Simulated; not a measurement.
# Simulated STM of 2 layers of KF on Pd(100), part 2 of 2

Aim: Tersoff-Hamann images and vacuum spectra of 2 layers of KF on Pd(100).

Plane-wave DFT, PBE-D3(BJ), built-in PAW (the session's first sound run).

So far, work function, upper face (eV): step 2 (relaxing the slab) 3.36; step 3 (band densities for the images) 3.38.

### 5. The same run with other settings: scf.mixing.preconditioner = "none"

Another changed input: it repeats the earlier run that gave the images with scf.mixing.preconditioner to none; its output block differs too.

File input.yaml:

```yaml
crystal:
  lattice:
    - [3.78302128, 0.0, 0.0]
    - [0.0, 3.78302128, 0.0]
    - [0.0, 0.0, 28.11]
  atoms:
    - { symbol: Pd, position: [0.0, 0.5, 0.3023834934] }
    - { symbol: Pd, position: [0.5, 0.0, 0.3023834934] }
    - { symbol: Pd, position: [0.0, 0.0, 0.3715759516] }
    - { symbol: Pd, position: [0.5, 0.5, 0.3715759516] }
    - { symbol: Pd, position: [0.0, 0.5, 0.4439178857] }
    - { symbol: Pd, position: [0.5, 0.0, 0.4439178857] }
    - { symbol: Pd, position: [0.0, 0.0, 0.5121184407] }
    - { symbol: Pd, position: [0.5, 0.5, 0.5208578574] }
    - { symbol: F, position: [0.5, 0.5, 0.6183598371] }
    - { symbol: K, position: [0.0, 0.0, 0.6194726904] }
    - { symbol: F, position: [0.0, 0.0, 0.7133807089] }
    - { symbol: K, position: [0.5, 0.5, 0.7133215331] }
kpoints:
  mp_grid: { grid: [16, 16, 1] }
hamiltonian:
  xc: pbe
  dispersion: d3bj
scf:
  occupations: { method: fermi_dirac, width: 0.05 }
  convergence: { dr2_threshold: 1.0e-09 }
  n_extra_bands: 25
  mixing: { preconditioner: none }
efield:
  axis: 3
  dipole_correction: true
  ramp_position: 0.97
  ramp_width: 0.06
output:
  band_densities: [{ e_range: [-0.5, 0] }, { e_range: [0, 0.5] }]
  write_potential: true
  write_density: true
  volumetric_format: npy
basis:
  ecutwfc: "600 eV"
```

On the command line:

```sh
$ dft run input.yaml --threads 4 --pin off --max-ram 6144MiB --backend cpu --events-out ev --progress --plain --runs-dir out
```

Wall time 1.9 min (4 threads of Intel Xeon Platinum 8488C (Sapphire Rapids), shared host); peak memory 4.1 GiB; 7.6 min of CPU time.

This step gave:

| Property | Result |
| --- | --- |
| step between the vacuum levels | -1.750 eV |

Tip height over the top atom over a1 and a2. Constant current at the density 4.719e-07 e/Å^3, sample bias -0.5 V.

Ten even steps from '_' (2.88 Å) to '@' (3.19 Å):
```
::::......______________......::
..............::::::............
......::::--------------::::....
......::--==++++++++++==--::....
____..--==++**######**++==--..__
____..--++**##%%%%%%##**++--..__
____::--++##%%@@@@@@%%##++--::__
____::--++##%%@@@@@@%%##++--::__
____::--++##%%@@@@@@%%##++--::__
____..--++**##%%%%%%##**++--..__
____..--==++**######**++==--..__
......::--==++++++++++==--::....
......::::--------------::::....
..............::::::............
::::......______________......::
::::......______________......::
```
Columns: a1 from 0 to 0.938; rows upwards: a2 from 0 to 0.938.

Tip height over the top atom over a1 and a2. Constant current at the density 8.114e-07 e/Å^3, sample bias +0.5 V.

Values in Å, 16 rows by 16 columns:
```
2.96 2.96 2.96 2.96 2.95 2.95 2.95 2.95 2.95 2.95 2.95 2.95 2.95 2.96 2.96 2.96
2.96 2.96 2.96 2.96 2.96 2.97 2.97 2.97 2.97 2.97 2.97 2.97 2.96 2.96 2.96 2.96
2.96 2.96 2.96 2.97 2.98 2.99 3.00 3.00 3.00 3.00 3.00 2.99 2.98 2.97 2.96 2.96
2.95 2.95 2.96 2.98 3.00 3.01 3.03 3.04 3.04 3.04 3.03 3.01 3.00 2.98 2.96 2.95
2.95 2.95 2.97 2.99 3.01 3.04 3.06 3.07 3.07 3.07 3.06 3.04 3.01 2.99 2.97 2.95
2.94 2.95 2.97 3.00 3.03 3.06 3.08 3.10 3.10 3.10 3.08 3.06 3.03 3.00 2.97 2.95
2.94 2.95 2.97 3.00 3.04 3.07 3.10 3.11 3.12 3.11 3.10 3.07 3.04 3.00 2.97 2.95
2.94 2.95 2.97 3.00 3.04 3.07 3.10 3.12 3.12 3.12 3.10 3.07 3.04 3.00 2.97 2.95
2.94 2.95 2.97 3.00 3.04 3.07 3.10 3.11 3.12 3.11 3.10 3.07 3.04 3.00 2.97 2.95
2.94 2.95 2.97 3.00 3.03 3.06 3.08 3.10 3.10 3.10 3.08 3.06 3.03 3.00 2.97 2.95
2.95 2.95 2.97 2.99 3.01 3.04 3.06 3.07 3.07 3.07 3.06 3.04 3.01 2.99 2.97 2.95
2.95 2.95 2.96 2.98 3.00 3.01 3.03 3.04 3.04 3.04 3.03 3.01 3.00 2.98 2.96 2.95
2.96 2.96 2.96 2.97 2.98 2.99 3.00 3.00 3.00 3.00 3.00 2.99 2.98 2.97 2.96 2.96
2.96 2.96 2.96 2.96 2.96 2.97 2.97 2.97 2.97 2.97 2.97 2.97 2.96 2.96 2.96 2.96
2.96 2.96 2.96 2.96 2.95 2.95 2.95 2.95 2.95 2.95 2.95 2.95 2.95 2.96 2.96 2.96
2.96 2.96 2.96 2.96 2.95 2.95 2.94 2.94 2.94 2.94 2.94 2.95 2.95 2.96 2.96 2.96
```
Columns: a1 from 0 to 0.938; rows upwards: a2 from 0 to 0.938.

```csv
quantity,this run,earlier run,difference
"work function, upper face (eV)",3.383,3.383,9.7e-5
"work function, lower face (eV)",5.134,5.134,-1.7e-4
dipole along the normal (e·Å),0.1384,0.1384,-2.1e-5
decay constant at -0.5 V (Å⁻¹),1.037,1.037,-1.3e-5
"corrugation at -0.5 V, setpoint from 3 Å (Å)",0.3076,0.3076,6.8e-7
decay constant at +0.5 V (Å⁻¹),0.9473,0.9473,-1.4e-5
"corrugation at +0.5 V, setpoint from 3 Å (Å)",0.1819,0.1819,3.3e-6
```

Nothing in the table moves by 0.01 in its unit (for the dipole 0.5 % and 5e-5 e·Å). The run took 23 SCF cycles against 16.

### 6. Outcome

| Item | Value |
| --- | --- |
| work function | 3.38 eV |
| filled states, sample bias -0.1 V, setpoint the mean density at 3 Å | corrugation 0.20 Å, highest over K |
| filled states, sample bias -0.1 V, setpoint the mean density at 5 Å | corrugation 0.027 Å, highest over K |
| filled states, sample bias -0.5 V, setpoint the mean density at 3 Å | corrugation 0.31 Å, highest over K |
| filled states, sample bias -0.5 V, setpoint the mean density at 5 Å | corrugation 0.059 Å, highest over K |
| filled states, sample bias -1 V, setpoint the mean density at 3 Å | corrugation 0.24 Å, highest over K |
| filled states, sample bias -1 V, setpoint the mean density at 5 Å | corrugation 0.035 Å, highest over K |
| empty states, sample bias +0.1 V, setpoint the mean density at 3 Å | corrugation 0.19 Å, highest over K |
| empty states, sample bias +0.1 V, setpoint the mean density at 5 Å | corrugation 0.029 Å, highest over K |
| empty states, sample bias +0.5 V, setpoint the mean density at 3 Å | corrugation 0.18 Å, highest over K |
| empty states, sample bias +0.5 V, setpoint the mean density at 5 Å | corrugation 0.027 Å, highest over K |
| empty states, sample bias +1 V, setpoint the mean density at 3 Å | corrugation 0.18 Å, highest over K |
| empty states, sample bias +1 V, setpoint the mean density at 5 Å | corrugation 0.027 Å, highest over K |

In words: The bright spots lie over K in the filled states and over K in the empty states, with corrugations from 0.027 to 0.31 Å. Between 3 and 5 Å the density falls as exp(−2κz) with κ from 0.94 to 1.07 Å⁻¹, so the current drops by a factor of 6.5 to 8.4 per ångström. Windows of 0.1 eV or less hold few states of the mesh, so their images are sensitive to sampling. The Tersoff-Hamann model takes an s-wave tip and leaves out forces between tip and sample. The metal is strained in the plane to fit the layer, and one registry was run. Spin-orbit coupling is left out, which matters for the bands of elements this heavy.

[Logs are printed without paths, hosts, clocks, repeated set-up lines and the standing remarks that a program may print on its own settings, such as how far it seeks lower states.]

[Hosts, paths, dates, database ids (printed as entryN), source tags and the programs' standing remarks are cut or masked in the printed files.]
